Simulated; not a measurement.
# Cd3PI2Br: complex band structure

Wanted: the relaxed cell of Cd3PI2Br, its band edges and its decay constants. It is built by putting Br for part of the I in the Cd3PI3 structure of space group Pm, with the volume rescaled by atomic radii. The parent structure comes from the Materials Project.

Method: r2SCAN DFT, plane waves, PAW files, in the first sound run; inputs show where later runs differ.

This is a report of a sequence of runs, with most program output left out.

The structure was built from a prototype and need not be the compound's stable phase.

### 1. The starting structure

It takes space group Pm (No. 6, monoclinic). The conventional cell has a = 7.288 Å, b = 4.411 Å, c = 7.719 Å, α = 90.00°, β = 90.51°, γ = 90.00°. Cd has 2 P at 2.47 Å and 2 I at 2.98 to 3.00 Å nearest. Nearest to Cd lie 1 P at 2.45 Å and 1 Br at 2.80 Å and 2 I at 2.91 Å. Nearest to Cd lie 1 P at 2.46 Å and 1 Br at 2.79 Å and 2 I at 2.92 Å. P has 4 Cd at 2.45 to 2.47 Å nearest. I has 3 Cd at 2.92 to 2.98 Å nearest. Br has 2 Cd at 2.79 to 2.80 Å nearest. It derives from Cd3PI3. Br for part of the I in the Cd3PI3 structure of space group Pm. Farther neighbours and most contacts between anions are not listed.

### 2. Relaxing the new crystal

The substituted atoms don't fit the parent's cell, so cell and atoms relax together. A small smearing keeps the run stable in case the gap closes on the way.

input.yaml

```yaml
crystal:
  lattice:
    - [7.2876603641, 0.0, 0.0]
    - [0.0, 4.4108890007, 0.0]
    - [-0.0681908364, 0.0, 7.7184950474]
  atoms:
    - { symbol: Cd, position: [0.46971279, 0.0, 0.29189854] }
    - { symbol: Cd, position: [0.49397173, 0.5, 0.88147957] }
    - { symbol: Cd, position: [0.03910471, 0.5, 0.14969786] }
    - { symbol: P, position: [0.37586497, 0.5, 0.17823211] }
    - { symbol: I, position: [0.87538871, 0.0, 0.34198192] }
    - { symbol: Br, position: [0.87257352, 0.5, 0.82257395] }
    - { symbol: I, position: [0.36538657, 0.0, 0.66747104] }
kpoints:
  mp_grid: { grid: [4, 6, 4] }
scf:
  occupations: { method: gaussian, width: 0.03 }
hamiltonian:
  xc: r2scan
output:
  forces: true
  stress: true
relax:
  f_tol: 0.02
  max_steps: 60
  cell: {}
```

Command:

```
$ dft run input.yaml --threads 2 --pin off --max-ram 4096MiB --backend cpu --events-out ev --progress --plain --runs-dir out
```

The job ended after 4.6 min (2 threads of Arm Neoverse V2, shared host; peak memory 1.2 GiB).

Step by step:

| step | energy less that of the first step (eV) | largest force component (eV/Å) | pressure (GPa) | volume (Å³) |
| --- | --- | --- | --- | --- |
| 1 | 0.0000 | 0.5946 | -0.08 | 248.11 |
| 2 | -0.0881 | 0.1002 | 0.09 | 251.73 |
| 3 | -0.0936 | 0.0390 | -0.03 | 251.85 |
| 4 | -0.0950 | 0.0230 | -0.02 | 251.56 |
| 5 | -0.0961 | 0.0193 | 0.02 | 251.09 |
| 6* | -0.0969 | 0.0193 | 0.02 | 251.09 |

Relaxation steps marked * repeat the geometry before them on a plane-wave basis chosen anew for their cell, so energy and pressure can jump there.

The run keeps the 2 symmetry operations that it works with, so distortions that break them were not tested.

| cell as run | before | after | change |
| --- | --- | --- | --- |
| a (Å) | 7.288 | 7.274 | -0.2 % |
| b (Å) | 4.411 | 4.461 | +1.1 % |
| c (Å) | 7.719 | 7.740 | +0.3 % |
| β (°) | 90.51 | 91.24 | +0.8 % |
| volume (Å³/atom) | 35.44 | 35.87 | +1.2 % |

The atoms that moved most (Å, as changes of fractional coordinates times the final cell):

| atom | dx | dy | dz | length |
| --- | --- | --- | --- | --- |
| Cd3 | -0.019 | 0.000 | -0.104 | 0.105 |
| Cd2 | 0.084 | 0.000 | 0.034 | 0.091 |
| Br6 | -0.056 | 0.000 | 0.070 | 0.090 |
| I5 | 0.003 | 0.000 | -0.083 | 0.083 |
| I7 | 0.036 | 0.000 | 0.046 | 0.058 |
| Cd1 | -0.043 | 0.000 | 0.036 | 0.056 |

Final coordinates:

```cif
data_structure
_symmetry_space_group_name_H-M 'P 1'
_symmetry_Int_Tables_number 1
_cell_length_a 7.2740
_cell_length_b 4.4611
_cell_length_c 7.7397
_cell_angle_alpha 90.000
_cell_angle_beta 91.238
_cell_angle_gamma 90.000
_cell_volume 251.09
loop_
_atom_site_label
_atom_site_type_symbol
_atom_site_fract_x
_atom_site_fract_y
_atom_site_fract_z
_atom_site_occupancy
Cd1 Cd 0.46383 0.00000 0.29650 1
Cd2 Cd 0.50562 0.50000 0.88589 1
Cd3 Cd 0.03623 0.50000 0.13630 1
P4 P 0.37526 0.50000 0.17844 1
I5 I 0.87564 0.00000 0.33122 1
Br6 Br 0.86496 0.50000 0.83159 1
I7 I 0.37048 0.00000 0.67340 1
```

This step gave:

| Property | Result |
| --- | --- |
| free energy | -43416.8531 eV |
| Fermi energy | 5.607 eV |
| pressure | 0.02291 GPa |

The largest force component on a free atom ends at 0.019 eV/Å.

### 3. The bulk crystal and its band edges

The energy window and the wavevectors of the next steps follow from the band edges, so these are searched first, off the mesh as well.

input.yaml

```yaml
crystal:
  lattice:
    - [7.2738730233, 0.0, -0.0467241987]
    - [0.0, 4.4610609072, 0.0]
    - [-0.1175482855, 0.0, 7.7387672206]
  atoms:
    - { symbol: Cd, position: [0.463829152, 0.0, 0.2964991886] }
    - { symbol: Cd, position: [0.5056163579, 0.5, 0.8858930295] }
    - { symbol: Cd, position: [0.0362283084, 0.5, 0.1362950943] }
    - { symbol: P, position: [0.3752568524, 0.5, 0.1784406838] }
    - { symbol: I, position: [0.8756366555, 0.0, 0.3312166057] }
    - { symbol: Br, position: [0.8649601713, 0.5, 0.8315869628] }
    - { symbol: I, position: [0.3704755025, 0.0, 0.6734034253] }
kpoints:
  mp_grid: { grid: [4, 6, 4] }
  band_path: { path: [VBM, CBM], npoints: 30 }
scf:
  occupations: { method: fixed }
hamiltonian:
  xc: r2scan
output:
  eigenvalues: true
  write_potential: true
  write_density: true
  volumetric_format: npy
```

Run time: 4 min. Hardware: 2 threads; peak memory 1.4 GiB; 8.1 min of CPU time.

Numbers from this step:

```
Fermi energy        : 4.697 eV
gap on the k-mesh   : 1.822 eV
gap on path         : 1.822 eV, by band count; negative where bands overlap
direct gap on path  : 1.822 eV
edge places on path : 0, 0 1/A along the path
```

Levels at VBM (eV): -7.96, -7.94, -7.89, -7.87, -7.82, -7.02, -4.30, -4.06, -3.13, -2.83, -2.08, -1.64, -1.50, -1.46, -1.35, -0.48, -0.11, 0.00, 1.82, 2.92, 3.38, 4.68, 5.19, 5.99, 6.24, 6.25, 6.57, 7.14, 7.95.

The searched edges give 1.82 eV, as on the mesh.

### 4. Decaying states in the gap, plane (001), k-mesh 4×6×4

This step: r2SCAN DFT, plane waves, PAW files; complex bands by layer matching along the plane's normal.

The same crystal is laid in a cell whose first two vectors span the (001) plane (indices of the standard conventional cell, whose axes can be ordered otherwise than in the bulk input). At fixed energy and wavevector in the plane the solver finds all kz, real and complex. A few wavevectors are listed, (0, 0) and (0.5, 0) in units of the plane's reciprocal vectors; the slowest state needn't be among them.

input.yaml, as its differences from that of step 3:

```diff
@@ -2,5 +2,5 @@
   lattice:
-    - [7.2738730233, 0.0, -0.0467241987]
-    - [0.0, 4.4610609072, 0.0]
-    - [-0.1175482855, 0.0, 7.7387672206]
+    - [7.27402309, 0.0, 0.0]
+    - [0.0, 4.461060907, 0.0]
+    - [-0.167255312, 0.0, 7.737852503]
   atoms:
@@ -15,3 +15,2 @@
   mp_grid: { grid: [4, 6, 4] }
-  band_path: { path: [VBM, CBM], npoints: 30 }
 scf:
@@ -22,4 +21,6 @@
   eigenvalues: true
-  write_potential: true
-  write_density: true
-  volumetric_format: npy
+  transmission:
+    leads: [[0, 0]]
+    kpoints: [[0.0, 0.0], [0.5, 0.0]]
+    e_range: [-1.0, 2.82]
+    de: 0.1
```

It took 2.4 min on 2 threads; peak memory 1.6 GiB; 4.3 min of CPU time.

Numbers from this step:

```
level to which the leads are filled                       : 0.9108 eV from the Fermi level
decay constant at the filling level, zone centre          : 0.1471 Å⁻¹
decay constant at the filling level, slowest listed point : 0.1471 Å⁻¹
```

K parallel (0, 0); values up to 1.5 1/Å, a degenerate pair printed once or twice; energies at which all values exceed this have no row. The Im kz of the slowest decaying states by energy, zero at the highest filled level on the SCF mesh:

| energy (eV) | decay 1 (Å⁻¹) | decay 2 (Å⁻¹) | decay 3 (Å⁻¹) | decay 4 (Å⁻¹) |
| --- | --- | --- | --- | --- |
| -1.00 | 0.225 | 0.290 | 0.330 | 0.413 |
| -0.80 | 0.257 | 0.325 | 0.344 | 0.472 |
| -0.70 | 0.269 | 0.328 | 0.339 | 0.495 |
| -0.50 | 0.257 | 0.285 | 0.310 | 0.535 |
| -0.40 | 0.266 | 0.282 | 0.551 | 0.985 |
| -0.20 | 0.166 | 0.320 | 0.580 | 0.663 |
| -0.10 | 0.0271 | 0.324 | 0.592 | 0.770 |
| 0.00 | 0.00382 | 0.0725 | 0.327 | 0.603 |
| 0.10 | 0.0950 | 0.205 | 0.331 | 0.613 |
| 0.20 | 0.110 | 0.271 | 0.334 | 0.622 |
| 0.40 | 0.131 | 0.337 | 0.345 | 0.637 |
| 0.50 | 0.137 | 0.338 | 0.370 | 0.644 |
| 0.70 | 0.145 | 0.338 | 0.408 | 0.655 |
| 0.80 | 0.147 | 0.337 | 0.422 | 0.659 |
| 1.00 | 0.146 | 0.334 | 0.445 | 0.667 |
| 1.10 | 0.143 | 0.331 | 0.454 | 0.670 |
| 1.30 | 0.132 | 0.324 | 0.469 | 0.676 |
| 1.40 | 0.124 | 0.319 | 0.475 | 0.677 |
| 1.60 | 0.097 | 0.308 | 0.484 | 0.680 |
| 1.70 | 0.0746 | 0.301 | 0.488 | 0.681 |
| 1.90 | 0.285 | 0.493 | 0.681 | 0.692 |
| 2.00 | 0.275 | 0.495 | 0.671 | 0.681 |
| 2.20 | 0.252 | 0.497 | 0.629 | 0.680 |
| 2.30 | 0.238 | 0.497 | 0.608 | 0.679 |
| 2.50 | 0.204 | 0.497 | 0.565 | 0.675 |
| 2.60 | 0.182 | 0.496 | 0.543 | 0.673 |
| 2.80 | 0.0500 | 0.118 | 0.492 | 0.495 |

K parallel (0, 0). Table of Re kz of states that move upwards, channel 1 by energy, zero at the highest filled level on the SCF mesh:

| energy (eV) | Re kz of states that move upwards, channel 1 (Å⁻¹) |
| --- | --- |
| -1.00 | -0.229 |
| -0.90 | -0.207 |
| -0.80 | -0.184 |
| -0.70 | -0.159 |
| -0.60 | -0.128 |
| -0.50 | -0.0626 |
| -0.40 | -0.224 |
| -0.30 | -0.117 |
| -0.20 | -0.0704 |
| -0.10 | -0.272 |
| 0.00 | - |
| 0.10 | - |
| 0.20 | - |
| 0.30 | - |
| 0.40 | - |
| 0.50 | - |
| 0.60 | - |
| 0.70 | - |
| 0.80 | - |
| 1.00 | - |
| 1.10 | - |
| 1.20 | - |
| 1.30 | - |
| 1.40 | - |
| 1.50 | - |
| 1.60 | - |
| 1.70 | - |
| 1.80 | - |
| 1.90 | 0.0647 |
| 2.00 | 0.101 |
| 2.10 | 0.132 |
| 2.20 | 0.160 |
| 2.30 | 0.188 |
| 2.40 | 0.216 |
| 2.50 | 0.247 |
| 2.60 | 0.282 |
| 2.70 | 0.328 |
| 2.80 | - |

K parallel (0.5, 0); values up to 1.5 1/Å, a degenerate pair printed once or twice; energies at which all values exceed this have no row. Table of Im kz of the slowest decaying states by energy, zero at the highest filled level on the SCF mesh:

| energy (eV) | decay 1 (Å⁻¹) | decay 2 (Å⁻¹) | decay 3 (Å⁻¹) | decay 4 (Å⁻¹) |
| --- | --- | --- | --- | --- |
| -1.00 | 0.178 | 0.295 | 0.332 | 0.411 |
| -0.80 | 0.270 | 0.284 | 0.377 | 0.482 |
| -0.70 | 0.269 | 0.294 | 0.396 | 0.509 |
| -0.50 | 0.211 | 0.326 | 0.429 | 0.551 |
| -0.40 | 0.150 | 0.337 | 0.443 | 0.568 |
| -0.20 | 0.354 | 0.465 | 0.597 | 0.735 |
| -0.10 | 0.0747 | 0.120 | 0.360 | 0.473 |
| 0.00 | 0.103 | 0.211 | 0.365 | 0.481 |
| 0.10 | 0.123 | 0.263 | 0.370 | 0.487 |
| 0.20 | 0.139 | 0.300 | 0.373 | 0.492 |
| 0.40 | 0.162 | 0.352 | 0.378 | 0.499 |
| 0.50 | 0.170 | 0.371 | 0.380 | 0.501 |
| 0.70 | 0.182 | 0.382 | 0.402 | 0.503 |
| 0.80 | 0.187 | 0.382 | 0.415 | 0.503 |
| 1.00 | 0.193 | 0.380 | 0.435 | 0.500 |
| 1.10 | 0.194 | 0.378 | 0.443 | 0.498 |
| 1.30 | 0.195 | 0.373 | 0.457 | 0.491 |
| 1.40 | 0.193 | 0.370 | 0.463 | 0.487 |
| 1.60 | 0.189 | 0.361 | 0.472 | 0.476 |
| 1.70 | 0.185 | 0.356 | 0.469 | 0.475 |
| 1.90 | 0.174 | 0.343 | 0.454 | 0.481 |
| 2.00 | 0.167 | 0.335 | 0.445 | 0.483 |
| 2.20 | 0.147 | 0.316 | 0.424 | 0.485 |
| 2.30 | 0.134 | 0.304 | 0.413 | 0.485 |
| 2.50 | 0.0974 | 0.273 | 0.386 | 0.485 |
| 2.60 | 0.0668 | 0.253 | 0.370 | 0.484 |
| 2.80 | 0.197 | 0.334 | 0.481 | 0.550 |

At the listed wavevectors the last open channel is at -0.10 eV and the next at +1.90 eV on the grid. At +0.90 eV, the grid energy nearest the filling level (the middle of the gap on the SCF mesh), the slowest state at the listed wavevectors decays with κ = 0.147 Å⁻¹, its amplitude falling by e over 6.8 Å. Through 1 nm of this crystal that state's transmission falls by exp(−2 × 0.147 Å⁻¹ × 10 Å) = 0.053.

### 5. Decaying states in the gap, plane (100), k-mesh 6×4×4

The same for the (100) plane, at (0, 0) and (0.5, 0), to see how the decay depends on direction.

input.yaml, the sections that differ from step 4:

```yaml
crystal:
  lattice:
    - [4.461060907, 0.0, 0.0]
    - [0.0, 7.739659921, 0.0]
    - [0.0, -0.157192824, 7.27232441]
  atoms:
    - { symbol: Cd, position: [0.0, 0.2964991886, 0.463829152] }
    - { symbol: Cd, position: [0.5, 0.8858930295, 0.5056163579] }
    - { symbol: Cd, position: [0.5, 0.1362950943, 0.0362283084] }
    - { symbol: P, position: [0.5, 0.1784406838, 0.3752568524] }
    - { symbol: I, position: [0.0, 0.3312166057, 0.8756366555] }
    - { symbol: Br, position: [0.5, 0.8315869628, 0.8649601713] }
    - { symbol: I, position: [0.0, 0.6734034253, 0.3704755025] }
kpoints:
  mp_grid: { grid: [6, 4, 4] }
# scf, hamiltonian, output: as in step 4
```

Wall time 2.5 min (2 threads); peak memory 1.7 GiB; 4.6 min of CPU time.

This step gave:

- decay constant at the filling level, zone centre: 0.1748 Å⁻¹
- decay constant at the filling level, slowest listed point: 0.1748 Å⁻¹

K parallel (0, 0); values up to 1.5 1/Å, a degenerate pair printed once or twice; energies at which all values exceed this have no row. The Im kz of the slowest decaying states by energy, zero at the highest filled level on the SCF mesh:

| energy (eV) | decay 1 (Å⁻¹) | decay 2 (Å⁻¹) | decay 3 (Å⁻¹) | decay 4 (Å⁻¹) |
| --- | --- | --- | --- | --- |
| -1.00 | 0.237 | 0.372 | 0.417 | 0.443 |
| -0.70 | 0.310 | 0.368 | 0.383 | 0.551 |
| -0.50 | 0.318 | 0.330 | 0.343 | 0.605 |
| -0.20 | 0.0402 | 0.167 | 0.174 | 0.311 |
| 0.00 | 0.00397 | 0.125 | 0.305 | 0.426 |
| 0.10 | 0.144 | 0.213 | 0.315 | 0.479 |
| 0.40 | 0.170 | 0.330 | 0.358 | 0.574 |
| 0.60 | 0.176 | 0.335 | 0.405 | 0.615 |
| 0.90 | 0.175 | 0.336 | 0.451 | 0.656 |
| 1.20 | 0.160 | 0.332 | 0.480 | 0.667 |
| 1.40 | 0.141 | 0.326 | 0.494 | 0.652 |
| 1.70 | 0.0833 | 0.313 | 0.509 | 0.601 |
| 2.00 | 0.294 | 0.517 | 0.532 | 0.789 |
| 2.30 | 0.265 | 0.446 | 0.521 | 0.745 |
| 2.50 | 0.237 | 0.377 | 0.521 | 0.715 |
| 2.80 | 0.146 | 0.158 | 0.225 | 0.518 |

K parallel (0.5, 0); values up to 1.5 1/Å, a degenerate pair printed once or twice; energies at which all values exceed this have no row. Im kz of the slowest decaying states against energy, zero at the highest filled level on the SCF mesh:

| energy (eV) | decay 1 (Å⁻¹) | decay 2 (Å⁻¹) | decay 3 (Å⁻¹) | decay 4 (Å⁻¹) |
| --- | --- | --- | --- | --- |
| -1.00 | 0.0820 | 0.135 | 0.170 | 0.211 |
| -0.80 | 0.165 | 0.261 | 0.300 | 0.435 |
| -0.60 | 0.235 | 0.296 | 0.357 | 0.459 |
| -0.40 | 0.270 | 0.322 | 0.394 | 0.479 |
| -0.20 | 0.294 | 0.342 | 0.422 | 0.494 |
| 0.00 | 0.310 | 0.358 | 0.443 | 0.506 |
| 0.10 | 0.317 | 0.365 | 0.451 | 0.511 |
| 0.30 | 0.327 | 0.376 | 0.466 | 0.519 |
| 0.50 | 0.335 | 0.384 | 0.477 | 0.525 |
| 0.70 | 0.339 | 0.364 | 0.417 | 0.485 |
| 0.90 | 0.342 | 0.356 | 0.434 | 0.491 |
| 1.10 | 0.343 | 0.350 | 0.445 | 0.495 |
| 1.30 | 0.342 | 0.343 | 0.453 | 0.497 |
| 1.50 | 0.336 | 0.339 | 0.459 | 0.497 |
| 1.70 | 0.327 | 0.334 | 0.463 | 0.496 |
| 1.80 | 0.322 | 0.331 | 0.464 | 0.496 |
| 2.00 | 0.312 | 0.323 | 0.465 | 0.493 |
| 2.20 | 0.299 | 0.314 | 0.464 | 0.489 |
| 2.40 | 0.285 | 0.301 | 0.462 | 0.484 |
| 2.60 | 0.267 | 0.286 | 0.459 | 0.479 |
| 2.80 | 0.246 | 0.267 | 0.454 | 0.473 |

At the listed wavevectors the last open channel is at -0.10 eV and the next at +1.90 eV on the grid. At +0.90 eV, the grid energy nearest the filling level (the middle of the gap on the SCF mesh), the slowest state at the listed wavevectors decays with κ = 0.175 Å⁻¹, its amplitude falling by e over 5.7 Å; the first such run, plane (001), gave 0.147 Å⁻¹.

### 6. Band edges at another level, cutoff 420 eV

This step: LDA DFT, plane waves, PAW files.

The edges again with LDA, at the same atoms. Against that run the cutoff is 420 eV against 500.

input.yaml

```yaml
crystal:
  lattice:
    - [7.2738730233, 0.0, -0.0467241987]
    - [0.0, 4.4610609072, 0.0]
    - [-0.1175482855, 0.0, 7.7387672206]
  atoms:
    - { symbol: Cd, position: [0.463829152, 0.0, 0.2964991886] }
    - { symbol: Cd, position: [0.5056163579, 0.5, 0.8858930295] }
    - { symbol: Cd, position: [0.0362283084, 0.5, 0.1362950943] }
    - { symbol: P, position: [0.3752568524, 0.5, 0.1784406838] }
    - { symbol: I, position: [0.8756366555, 0.0, 0.3312166057] }
    - { symbol: Br, position: [0.8649601713, 0.5, 0.8315869628] }
    - { symbol: I, position: [0.3704755025, 0.0, 0.6734034253] }
kpoints:
  mp_grid: { grid: [4, 6, 4] }
  band_path: { path: [VBM, CBM], npoints: 30 }
scf:
  occupations: { method: fixed }
hamiltonian:
  xc: lda
output:
  eigenvalues: true
```

Wall time 2.2 min (2 threads); peak memory 0.9 GiB.

This step gave:

| Property | Result |
| --- | --- |
| free energy | -42487.8647 eV |
| Fermi energy | 4.586 eV |
| gap on the k-mesh | 1.172 eV |
| gap on path | 1.172 eV, by band count; negative where bands overlap |
| direct gap on path | 1.172 eV |

(Continued in part 2 of 2.)

[Logs are printed without paths, hosts, clocks, repeated set-up lines and the standing remarks that a program may print on its own settings, such as how far it seeks lower states.]

[Hosts, paths, dates, database ids (printed as entryN), source tags and the programs' standing remarks are cut or masked in the printed files.]
